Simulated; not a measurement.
## What KMgCO3F (built on the sites of a database entry of KCdCO3F) distorts into

Aim: this structure of KMgCO3F (built on the sites of a database entry of KCdCO3F) is to be tested for unstable modes, and one is followed downhill.

Calculated with an electronic-structure code; DFT PBEsol, scalar-relativistic, plane waves, norm-conserving pseudopotentials.

The structure was built from a prototype and need not be the compound's stable phase.

## 1. The starting structure

It takes space group P-6m2 (No. 187, hexagonal). Conventional cell: a = 4.985 Å, b = 4.985 Å, c = 4.026 Å, α = 90.00°, β = 90.00°, γ = 120.00°. Nearest to K lie 6 O at 2.57 Å and 3 F at 2.88 Å. Nearest to Mg lie 2 F at 2.01 Å and 6 O at 2.50 Å. C has 3 O at 1.28 Å nearest. Nearest to O lie 1 C at 1.28 Å and 2 Mg at 2.50 Å and 2 K at 2.57 Å. Nearest to F lie 2 Mg at 2.01 Å and 3 K at 2.88 Å. Farther neighbours and most contacts between anions are not listed.

Structure file:

```cif
data_structure
_symmetry_space_group_name_H-M 'P-6m2'
_symmetry_Int_Tables_number 187
_cell_length_a 4.9848
_cell_length_b 4.9848
_cell_length_c 4.0264
_cell_angle_alpha 90.000
_cell_angle_beta 90.000
_cell_angle_gamma 120.000
_cell_volume 86.65
loop_
_atom_site_label
_atom_site_type_symbol
_atom_site_symmetry_multiplicity
_atom_site_Wyckoff_symbol
_atom_site_fract_x
_atom_site_fract_y
_atom_site_fract_z
_atom_site_occupancy
K1 K 1 a 0.00000 0.00000 0.00000 1
Mg1 Mg 1 f 0.66667 0.33333 0.50000 1
C1 C 1 d 0.33333 0.66667 0.50000 1
O1 O 3 k 0.18488 0.36976 0.50000 1
F1 F 1 e 0.66667 0.33333 0.00000 1
```

## 2. The dispersion

The cell comes from relaxations at this level that are not shown. The mesh has a single point along some directions, so zone-edge points there are not solved. Linear response on a 1×1×2 q mesh gives force constants as far as a supercell of that size would, and the tensors from the zone-centre run are typed in so that the long-range dipole term is interpolated apart.

Contents of input.yaml:

```yaml
crystal:
  lattice:
    - [4.9848381654, 2.8145e-06, 0.0]
    - [-2.4924215201, 4.3169950777, 0.0]
    - [0.0, 0.0, 4.0263984133]
  atoms:
    - { symbol: K, position: [0.0, 0.0, 0.0] }
    - { symbol: Mg, position: [0.6666666667, 0.3333333333, 0.5] }
    - { symbol: C, position: [0.3333333333, 0.6666666667, 0.5] }
    - { symbol: O, position: [0.1848804023, 0.3697608046, 0.5] }
    - { symbol: O, position: [0.1848804023, 0.8151195977, 0.5] }
    - { symbol: O, position: [0.6302391954, 0.8151195977, 0.5] }
    - { symbol: F, position: [0.6666666667, 0.3333333333, 0.0] }
kpoints:
  mp_grid: { grid: [6, 6, 8] }
hamiltonian:
  xc: pbesol
  pseudopotentials: { kind: nc }
scf:
  occupations: { method: fixed }
output:
  eigenvalues: true
phonons:
  method: dfpt
  qmesh: [1, 1, 2]
  temperatures: { t_max: 1000, t_step: 50 }
  qpath:
    path:
      - [[0.0, 0.0, 0.0], [0.5, 0.0, 0.0], [0.33333333, 0.33333333, 0.0], [0.0, 0.0, 0.0], [0.0, 0.0, 0.5], [0.5, 0.0, 0.5], [0.33333333, 0.33333333, 0.5], [0.0, 0.0, 0.5]]
      - [[0.5, 0.0, 0.5], [0.5, 0.0, 0.0]]
      - [[0.33333333, 0.33333333, 0.5], [0.33333333, 0.33333333, 0.0]]
    npoints: 10
  non_analytic_term:
    high_frequency_dielectric_tensor: [[2.6303, 0.0, 0.0], [0.0, 2.6303, 0.0], [0.0, 0.0, 2.1857]]
    born_effective_charges:
      - { species: K, tensor: [[1.1319, 0.0, 0.0], [0.0, 1.1319, 0.0], [0.0, 0.0, 1.3659]] }
      - { species: Mg, tensor: [[2.3457, 0.0, 0.0], [0.0, 2.3457, 0.0], [0.0, 0.0, 2.0195]] }
      - { species: C, tensor: [[2.8826, 0.0, 0.0], [0.0, 2.8826, 0.0], [0.0, 0.0, 0.2082]] }
      - { species: O, tensor: [[-1.3031, 0.0, 0.0], [0.0, -2.2758, 0.0], [0.0, 0.0, -0.7358]] }
      - { species: O, tensor: [[-2.0326, 0.4212, 0.0], [0.4212, -1.5463, 0.0], [0.0, 0.0, -0.7358]] }
      - { species: O, tensor: [[-2.0326, -0.4212, 0.0], [-0.4212, -1.5463, 0.0], [0.0, 0.0, -0.7358]] }
      - { species: F, tensor: [[-0.9918, 0.0, 0.0], [0.0, -0.9918, 0.0], [0.0, 0.0, -1.3863]] }
    source: "zone-centre run at this cell"
```

Started as:

```bash
$ dft run input.yaml --threads 8 --pin off --max-ram 14336MiB --backend cpu --events-out ev --progress --plain --runs-dir out
```

Numbers of over 12 decimals in the logs are rounded to 6 here.

What it wrote:

```text
Warning: phonons: the dynamical matrix that this run interpolates holds no multipole term above the dipole-dipole one, and a site of this crystal is no centre of inversion, so its interpolated transverse optical and acoustic branches and sound speeds can stay off near Gamma, and the density of states and the thermodynamics with them. What a run solves at a wave vector of phonons.qpoints, Gamma apart, where the deck admits one, is free of this, and under fd what a larger phonons.supercell samples
Engine: dft, aarch64-unknown-linux-gnu
Pseudopotentials: kind: nc
Pseudopotential: K, nc, valence charge 9, recommended cutoff 1006.821291 eV (normal), K.nc.paw (PseudoDojo's, or run here from an input of PseudoDojo's: the run reads no file of this project's for it)
Pseudopotential: Mg, nc, valence charge 10, recommended cutoff 1142.878222 eV (normal), Mg.nc.paw (PseudoDojo's, or run here from an input of PseudoDojo's: the run reads no file of this project's for it)
Pseudopotential: C, nc, valence charge 4, recommended cutoff 1115.666836 eV (normal), C.nc.paw (PseudoDojo's, or run here from an input of PseudoDojo's: the run reads no file of this project's for it)
Pseudopotential: O, nc, valence charge 6, recommended cutoff 1142.878222 eV (normal), O.nc.paw (PseudoDojo's, or run here from an input of PseudoDojo's: the run reads no file of this project's for it)
Pseudopotential: F, nc, valence charge 7, recommended cutoff 1142.878222 eV (normal), F.nc.paw (PseudoDojo's, or run here from an input of PseudoDojo's: the run reads no file of this project's for it)
Functional definition: PBEsol
  exchange = pbesol_x
  correlation = pbesol_c
Crystal: 7 atoms, lattice volume = 86.646 Å³
Basis set: ecut = 1142.878222 eV, 7601 PW (Γ), exchange–correlation on 120×120×90 points (8 copies of the dense FFT grid, shifted against one another)
Bands: 31, of which v1, the nominal top of the filled ones, is band 24 counted from 1 (23 counted from 0)
Symmetry: 12 space group operations
k-points: 35 of 288 (time reversal used)
Non-local potential: K, projectors of the file, l = 0: 2, l = 1: 2, l = 2: 2
Non-local potential: Mg, projectors of the file, l = 0: 2, l = 1: 2
Non-local potential: C, projectors of the file, l = 0: 2, l = 1: 2
Non-local potential: O, projectors of the file, l = 0: 2, l = 1: 2, l = 2: 1
Non-local potential: F, projectors of the file, l = 0: 2, l = 1: 2, l = 2: 1
Initial density: superposition of atomic densities (chi_scale 0.1, normalization cell, long waves kept (reshape's long-wave potential 0.00 eV rms))
Initial wavefunctions: pseudopotential atomic-orbital guess
Functional: x = pbesol(κ = 0.804, μ = 0.123457), c = pbesol(β = 0.046)
SCF iter   1: F=—  HF=-4618.918366 eV  |F-HF|=—  |Δ(HF+E_count)|=         —  Δρ=1.39e-1  dr2=1.48e1  ethr=3.10e-3  ⟨swp⟩=7.3  Hψ=5481  notcnv=0  defer=166
preconditioner: auto → Resta (q_TF=auto, 2.473 Å⁻¹)  ε∞=3.3  [insulator: Δε(μ)=3.438 eV  Ē_g=16.282 eV  n_scr=20 (ndim 8)  ℏωp=24.6 eV  f_vac=0.020  ε∞_Penn≈3.3]
SCF iter   2: F=—  HF=-4614.719895 eV  |F-HF|=—  |Δ(HF+E_count)|=    4.20e0  Δρ=5.41e-2  dr2=1.96e0  ethr=3.10e-3  ⟨swp⟩=4.9  Hψ=2972  notcnv=0  defer=166
SCF iter   3: F=—  HF=-4614.103165 eV  |F-HF|=—  |Δ(HF+E_count)|=   6.17e-1  Δρ=2.25e-2  dr2=5.27e-1  ethr=3.10e-3  ⟨swp⟩=3.0  Hψ=2185  notcnv=0  defer=168
SCF iter   4: F=—  HF=-4613.908207 eV  |F-HF|=—  |Δ(HF+E_count)|=   1.95e-1  Δρ=5.94e-3  dr2=3.94e-2  ethr=1.10e-3  ⟨swp⟩=3.5  Hψ=1914  notcnv=0  defer=171
SCF iter   5: F=—  HF=-4613.911526 eV  |F-HF|=—  |Δ(HF+E_count)|=   3.32e-3  Δρ=3.89e-3  dr2=9.10e-3  ethr=8.20e-5  ⟨swp⟩=2.9  Hψ=1997  notcnv=0  defer=173
SCF iter   6: F=—  HF=-4613.911513 eV  |F-HF|=—  |Δ(HF+E_count)|=   1.36e-5  Δρ=1.04e-3  dr2=7.12e-4  ethr=1.90e-5  ⟨swp⟩=3.0  Hψ=1774  notcnv=0  defer=175
SCF iter   7: F=—  HF=-4613.912235 eV  |F-HF|=—  |Δ(HF+E_count)|=   7.22e-4  Δρ=2.54e-4  dr2=5.10e-5  ethr=1.48e-6  ⟨swp⟩=2.7  Hψ=1768  notcnv=0  defer=175
SCF iter   8: F=—  HF=-4613.912321 eV  |F-HF|=—  |Δ(HF+E_count)|=   8.60e-5  Δρ=7.28e-5  dr2=5.52e-6  ethr=1.06e-7  ⟨swp⟩=2.1  Hψ=1569  notcnv=0  defer=175
SCF iter   9: F=—  HF=-4613.912344 eV  |F-HF|=—  |Δ(HF+E_count)|=   2.38e-5  Δρ=1.61e-5  dr2=2.56e-7  ethr=1.15e-8  ⟨swp⟩=2.1  Hψ=1676  notcnv=0  defer=175
SCF iter  10: F=—  HF=-4613.912509 eV  |F-HF|=—  |Δ(HF+E_count)|=   1.64e-4  Δρ=3.31e-6  dr2=8.15e-9  ethr=5.34e-10  ⟨swp⟩=2.3  Hψ=1750  notcnv=0  defer=166
SCF iter  11: F=—  HF=-4613.912509 eV  |F-HF|=—  |Δ(HF+E_count)|=   1.23e-9  Δρ=7.25e-7  dr2=3.30e-10  ethr=1.70e-11  ⟨swp⟩=2.7  Hψ=2095  notcnv=0  defer=166
SCF iter  12: F=—  HF=-4613.912509 eV  |F-HF|=—  |Δ(HF+E_count)|=  2.04e-10  Δρ=2.11e-7  dr2=2.32e-11  ethr=1.00e-12  ⟨swp⟩=2.2  Hψ=1666  notcnv=0  defer=166
SCF iter  13: F=-4613.912509 eV  HF=-4613.912509 eV  |F-HF|=1.82e-12  |Δ(HF+E_count)|=  9.09e-12  Δρ=7.70e-8  dr2=2.66e-12  ethr=1.00e-12  ⟨swp⟩=20.5  Hψ=10268  notcnv=0
SCF 1 converged in 13 iterations: F = -4613.912509 eV  dr2 = 2.66e-12
NSCF: frozen V_eff on 35 k-points
NSCF: frozen V_eff on 100 k-points
DFPT response loops at q = (0, 0, 0) (fractional): preconditioner auto → none (the input reference at scf.mixing.eps_inf says where Resta's filter doesn't serve); β = 0.50; Broyden in place of MSR1
NSCF: frozen V_eff on 200 k-points
DFPT response loops at q = (0, 0, -0.5) (fractional): preconditioner auto → Resta (q_TF=auto, 2.473 Å⁻¹)  ε∞=4.0 (no band partly filled); β = 1.00, the filter's whole step (`scf.mixing.beta` (0.50) is not read by the response loops at its default; to damp them type it under 1.00, their step now; it binds the ground state too); Broyden in place of MSR1
SCF converged after 13 iterations
Free energy (F): -4613.912509 eV
Harris-Foulkes:  -4613.912509 eV  (|F-HF|=1.82e-12)
Internal energy: -4613.912509 eV  (E = F + TS)
E sigma→0 (E₀):  -4613.912509 eV
Fermi energy:    4.597735 eV
--- Per-component energies (eV) ---
  E_band       = -548.896387
  E_kinetic    = 2663.404704
  E_local      = -4326.601338  (includes V_loc(G=0)·N_el)
  E_nonlocal   = -669.937167
  E_hartree    = 1418.425166
  E_xc         = -930.513355
  E_vxc        = -1052.612930  (∫ρ·V_xc dr)
  E_ewald      = -2768.690519
  E_smearing   = -0.000000  (= −TS)
  E_closure    = -0.000000  (closes the sum)
  Σ components = -4613.912509   (vs F -4613.912509, Δ=0.00e0)
--- Band table (eV; the first three rows and the last of 35) ---
  k-point 0: bands = [... 20 lower, 2.7688, 2.9496, 2.9496, 4.5860, 8.2652, 10.6482, 11.9274, 13.9435, ... 3 higher]
  k-point 1: bands = [... 20 lower, 2.7402, 2.9743, 2.9743, 4.5877, 8.5089, 10.5408, 12.0925, 13.9345, ... 3 higher]
  k-point 2: bands = [... 20 lower, 2.6714, 3.0288, 3.0288, 4.5919, 9.1613, 10.3091, 12.3569, 13.9229, ... 3 higher]
  k-point 34: bands = [... 20 lower, 2.4441, 2.8070, 3.0706, 3.6399, 10.6324, 12.3589, 12.8122, 13.1206, ... 3 higher]
--- Phonons (Γ-DFPT): 11 representative perturbations + reference (Σ response iterations 33) ---
  ASR residual: 1.116e-2 → 0.000e0 eV/Å²; symmetrization residual: 4.199e-6 eV/Å²
  ASR residual per site (eV/Å²): 2.16e-5 1.12e-2 2.97e-5 4.28e-5 4.05e-5 4.05e-5 3.35e-4
  Γ frequencies (cm⁻¹): -268.00 -124.02 -124.02 0.00 0.00 0.00 168.45 168.45 214.10 214.10 218.22 219.35 219.35 283.64 409.84 692.61 692.61 828.33 1115.15 1499.68 1499.68
--- Phonons (arbitrary-q DFPT): 2 irreducible q on the 1×1×2 mesh ---
  q = [0.0000, 0.0000, 0.0000] (star 1, of the zone-centre solve; hermiticity 1.14e-7, symmetrization 1.20e-8): -268.00 -124.02 -124.02 -0.00 -0.00 0.00 168.45 168.45 214.10 214.10 218.22 219.35 219.35 283.64 409.84 692.61 692.61 828.33 1115.15 1499.68 1499.68
  q = [0.0000, 0.0000, -0.5000] (star 1, 11 solved perturbations in 805 linear systems a pass and spin channel, the states on 100 of 288 k-point pairs; hermiticity 6.95e-8, symmetrization 6.84e-9, the responses' own estimated error 5.1e-5 eV/Å²): -268.17 -123.91 -123.91 102.46 102.46 136.44 136.44 186.83 186.83 220.48 240.85 247.43 247.43 386.42 406.64 691.34 691.34 839.75 1115.09 1494.29 1494.29
  sum rule: each row above includes the acoustic sum rule's correction from the zone centre's row sums; it moved no ω² by more than (11.17 cm⁻¹)²
  mesh force constants: q→R imaginary residual 0.00e0; ASR residual 1.116e-2 → 0.000e0 eV/Å²; symmetrization residual 6.395e-14 eV/Å²
  interpolated dispersion: 94 rows × 21 modes
  density of states and harmonic sums: on the 14×14×16 q-mesh, interpolated from the force constants of a 1×1×2 supercell (with the dipole–dipole term of supplied tensors)
  largest difference from the sums on the solved wave vectors: F 4.22e-1 eV, S 6.34e-4 and C_V 2.08e-4 eV/K
  zero-point energy: 0.557453 eV/cell   skipped modes (ω ≤ 0): 458, of them read as no rigid motion or as one in doubt: 455 (2.069e0 modes/cell left out, lowest -268.17 cm⁻¹)   left out of the sums: 9.86e-2 of the cell's modes: C_V's classical limit lies that fraction below 3 k_B per atom; for a crystal, a wire or a layer, F and S can be off by more, and a phonons.interpolated_qmesh denser along its periods is the remedy for the sampling
```

Wall time 3.3 min (8 threads of Arm Neoverse V2, shared host); peak memory 2.9 GiB; 26 min of CPU time.

Numbers from this step:

* gap on the k-mesh: 3.667 eV
* volume per atom: 12.38 Å³
* sum-rule residual before enforcement: 0.01116 eV/Å²
* point group: -6m2
* highest optical mode at the zone centre (no LO-TO term): 1500 cm⁻¹
* lowest optical zone-centre mode: -268 cm⁻¹
* lowest mode on the q mesh (acoustic modes at Γ apart): -268.2 cm⁻¹
* highest frequency at a solved wavevector (no LO-TO term at Γ): 1500 cm⁻¹

Frequencies (cm⁻¹) solved at each irreducible wavevector; negative means imaginary. Frequencies by wavevector, by row:

```
q in reciprocal lattice units  star  mode 1  mode 2  mode 3  mode 4  mode 19  mode 20  mode 21
                        0 0 0     1    -268    -124    -124       0     1115     1500     1500
                     0 0 -0.5     1  -268.2  -123.9  -123.9   102.5     1115     1494     1494
```

Symmetry leaves 2 wavevectors to solve. The lowest mode among them, the acoustic zeros apart, lies at q = (0, 0, -0.5) and is imaginary, 268.2i cm⁻¹, so the energy falls along it.

## 3. The mode frozen in, largest atomic shift 0 Å

The mode followed lies at q = (0, 0, -0.5) with frequency 268.2i cm⁻¹, the softest among the wavevectors solved. At small amplitude the distorted cell has space group no. 188 by a symmetry search on the positions. The undistorted cell that holds it gives the zero of energy on the same k mesh.

System of this step: KMgCO3F (built on the sites of a database entry of KCdCO3F). The structure is hexagonal, space group P-6m2 (No. 187). Conventional cell: a = 4.985 Å, b = 4.985 Å, c = 4.026 Å, α = 90.00°, β = 90.00°, γ = 120.00°. Nearest to K lie 6 O at 2.57 Å and 3 F at 2.88 Å. Mg has 2 F at 2.01 Å and 6 O at 2.50 Å nearest. C has 3 O at 1.28 Å nearest. O has 1 C at 1.28 Å and 2 Mg at 2.50 Å and 2 K at 2.57 Å nearest. Nearest to F lie 2 Mg at 2.01 Å and 3 K at 2.88 Å. Farther neighbours and most contacts between anions are not listed.

Contents of input.yaml:

```yaml
crystal:
  lattice:
    - [-2.4924166452, -4.3169978922, 0.0]
    - [-4.9848381654, -2.8145e-06, 0.0]
    - [0.0, 0.0, -8.0527968267]
  atoms:
    - { symbol: K, position: [0.0, 0.0, 0.0] }
    - { symbol: K, position: [0.0, 0.0, 0.5] }
    - { symbol: Mg, position: [0.6666666667, 0.6666666667, 0.25] }
    - { symbol: Mg, position: [0.6666666667, 0.6666666667, 0.75] }
    - { symbol: C, position: [0.3333333333, 0.3333333333, 0.25] }
    - { symbol: C, position: [0.3333333333, 0.3333333333, 0.75] }
    - { symbol: O, position: [0.6302391954, 0.1848804023, 0.25] }
    - { symbol: O, position: [0.6302391954, 0.1848804023, 0.75] }
    - { symbol: O, position: [0.1848804023, 0.6302391954, 0.25] }
    - { symbol: O, position: [0.1848804023, 0.6302391954, 0.75] }
    - { symbol: O, position: [0.1848804023, 0.1848804023, 0.25] }
    - { symbol: O, position: [0.1848804023, 0.1848804023, 0.75] }
    - { symbol: F, position: [0.6666666667, 0.6666666667, 0.0] }
    - { symbol: F, position: [0.6666666667, 0.6666666667, 0.5] }
kpoints:
  mp_grid: { grid: [6, 6, 4] }
hamiltonian:
  xc: pbesol
  pseudopotentials: { kind: nc }
scf:
  occupations: { method: gaussian, width: 0.02 }
output:
  forces: true
  stress: true
  eigenvalues: true
```

What it wrote:

```text
[...]
Crystal: 14 atoms, lattice volume = 173.292 Å³
Basis set: ecut = 1142.878222 eV, 15267 PW (Γ), exchange–correlation on 120×120×180 points (8 copies of the dense FFT grid, shifted against one another)
Bands: 62, of which v1, the nominal top of the filled ones, is band 48 counted from 1 (47 counted from 0)
Symmetry: 24 space group operations
[...]
k-point 0: bands = [... 44 lower, 3.0965, 3.0965, 4.5859, 4.5977, 8.2652, 9.9112, 10.6482, 10.8343, ... 3 higher]
  k-point 1: bands = [... 44 lower, 3.0776, 3.0776, 4.5877, 4.5960, 8.5088, 9.8840, 10.2654, 10.5408, ... 3 higher]
  k-point 2: bands = [... 44 lower, 3.0287, 3.0287, 4.5918, 4.5918, 9.1613, 9.1613, 10.3091, 10.3091, ... 3 higher]
  k-point 20: bands = [... 44 lower, 3.0137, 3.0137, 3.6740, 3.6740, 10.4271, 10.4271, 11.4993, 11.4993, ... 3 higher]
[key lines of the parts left out:]
SCF converged after 10 iterations
Free energy (F): -9227.825017 eV
Fermi energy:    6.431425 eV
P = ⅓ Tr σ = 0.0038 GPa (0.038 kbar)
```

Wall time 11 s (8 threads); peak memory 2.1 GiB.

This step gave:

| Property | Result |
| --- | --- |
| pressure | 0.003757 GPa |
| energy from the undistorted cell | 0 meV/atom |

At this level the gap is 3.67 eV on the k-mesh of the self-consistent run, which can miss the band edges.

## 4. The mode frozen in, largest atomic shift 0.32 Å

The atoms are moved along the unstable eigenvector, the largest shift by 0.32 Å, with the cell fixed.

input.yaml: that of step 3 with these lines changed.

```diff
@@ -12,8 +12,8 @@
     - { symbol: C, position: [0.3333333333, 0.3333333333, 0.75] }
-    - { symbol: O, position: [0.6302391954, 0.1848804023, 0.25] }
-    - { symbol: O, position: [0.6302391954, 0.1848804023, 0.75] }
-    - { symbol: O, position: [0.1848804023, 0.6302391954, 0.25] }
-    - { symbol: O, position: [0.1848804023, 0.6302391954, 0.75] }
-    - { symbol: O, position: [0.1848804023, 0.1848804023, 0.25] }
-    - { symbol: O, position: [0.1848804023, 0.1848804023, 0.75] }
+    - { symbol: O, position: [0.6302391954, 0.2490750641, 0.25] }
+    - { symbol: O, position: [0.6302391954, 0.1206857405, 0.75] }
+    - { symbol: O, position: [0.1206857405, 0.6302391954, 0.25] }
+    - { symbol: O, position: [0.2490750641, 0.6302391954, 0.75] }
+    - { symbol: O, position: [0.2490750641, 0.1206857405, 0.25] }
+    - { symbol: O, position: [0.1206857405, 0.2490750641, 0.75] }
     - { symbol: F, position: [0.6666666667, 0.6666666667, 0.0] }
```

What it wrote:

```text
[...]
Crystal: 14 atoms, lattice volume = 173.292 Å³
Basis set: ecut = 1142.878222 eV, 15267 PW (Γ), exchange–correlation on 120×120×180 points (8 copies of the dense FFT grid, shifted against one another)
Bands: 62, of which v1, the nominal top of the filled ones, is band 48 counted from 1 (47 counted from 0)
Symmetry: 12 space group operations
[...]
k-point 0: bands = [... 44 lower, 2.9394, 2.9394, 3.5900, 3.8617, 8.7893, 9.2943, 9.9119, 11.7634, ... 3 higher]
  k-point 1: bands = [... 44 lower, 2.9388, 2.9388, 3.6342, 3.8256, 9.0360, 9.3671, 9.8266, 10.7506, ... 3 higher]
  k-point 2: bands = [... 44 lower, 2.9153, 2.9153, 3.7339, 3.7339, 9.4933, 9.4933, 9.8531, 9.8531, ... 3 higher]
  k-point 20: bands = [... 44 lower, 2.8854, 2.8854, 3.6048, 3.6048, 9.6754, 9.6754, 11.8255, 11.8255, ... 3 higher]
[key lines of the parts left out:]
SCF converged after 10 iterations
Free energy (F): -9228.492601 eV
Fermi energy:    6.325505 eV
P = ⅓ Tr σ = -4.1064 GPa (-41.064 kbar)
```

The job ended after 11 s (8 threads; peak memory 2.2 GiB; 82 s of CPU time).

This step gave:

```
pressure                         : -4.106 GPa
gap on the k-mesh                : 4.928 eV
energy from the undistorted cell : -47.69 meV/atom
```

The energy, extrapolated to zero smearing, is -47.69 meV/atom against the undistorted cell.

The run ends at a pressure of -4.11 GPa, with forces up to 2.2 eV/Å.

## 5. Energy along the mode, all amplitudes (two of the runs are shown above)

An imaginary frequency means negative curvature, so the energy should fall and then rise again as anharmonic terms take over.

This step gave:

```yaml
depth_at_the_lowest_point_sampled: 47.69 meV/atom
largest_atomic_shift_at_that_point: 0.32 Å
```

The energy from the parent by largest atomic shift:

```
largest atomic shift (Å)  energy from the parent (meV/atom)
                   0.000                                  0
                   0.040                              -1.44
                   0.080                              -5.60
                   0.140                              -15.9
                   0.220                              -33.0
                   0.320                              -47.7
                   0.450                              -25.7
                   0.600                                114
```

Displacement at unit largest shift by atom:

```
atom  x (Å)  y (Å)  z (Å)  size
  K1   0.00   0.00   0.00  0.00
  K2   0.00   0.00   0.00  0.00
 Mg3   0.00   0.00   0.00  0.00
 Mg4   0.00   0.00   0.00  0.00
  C5   0.00   0.00   0.00  0.00
  C6   0.00   0.00   0.00  0.00
  O7  -1.00   0.00   0.00  1.00
  O8   1.00   0.00   0.00  1.00
  O9   0.50   0.87   0.00  1.00
 O10  -0.50  -0.87   0.00  1.00
 O11   0.50  -0.87   0.00  1.00
 O12  -0.50   0.87   0.00  1.00
 F13   0.00   0.00   0.00  0.00
 F14   0.00   0.00   0.00  0.00
```

The lowest of the steps tried is at 0.32 Å, 47.7 meV/atom below the parent; the bottom of the well need not coincide with a step.

(Continued in part 2 of 2.)

[Logs are printed without paths, hosts, clocks, repeated set-up lines and the standing remarks that a program may print on its own settings, such as how far it seeks lower states.]

[Hosts, paths, dates, database ids (printed as entryN), source tags and the programs' standing remarks are cut or masked in the printed files.]
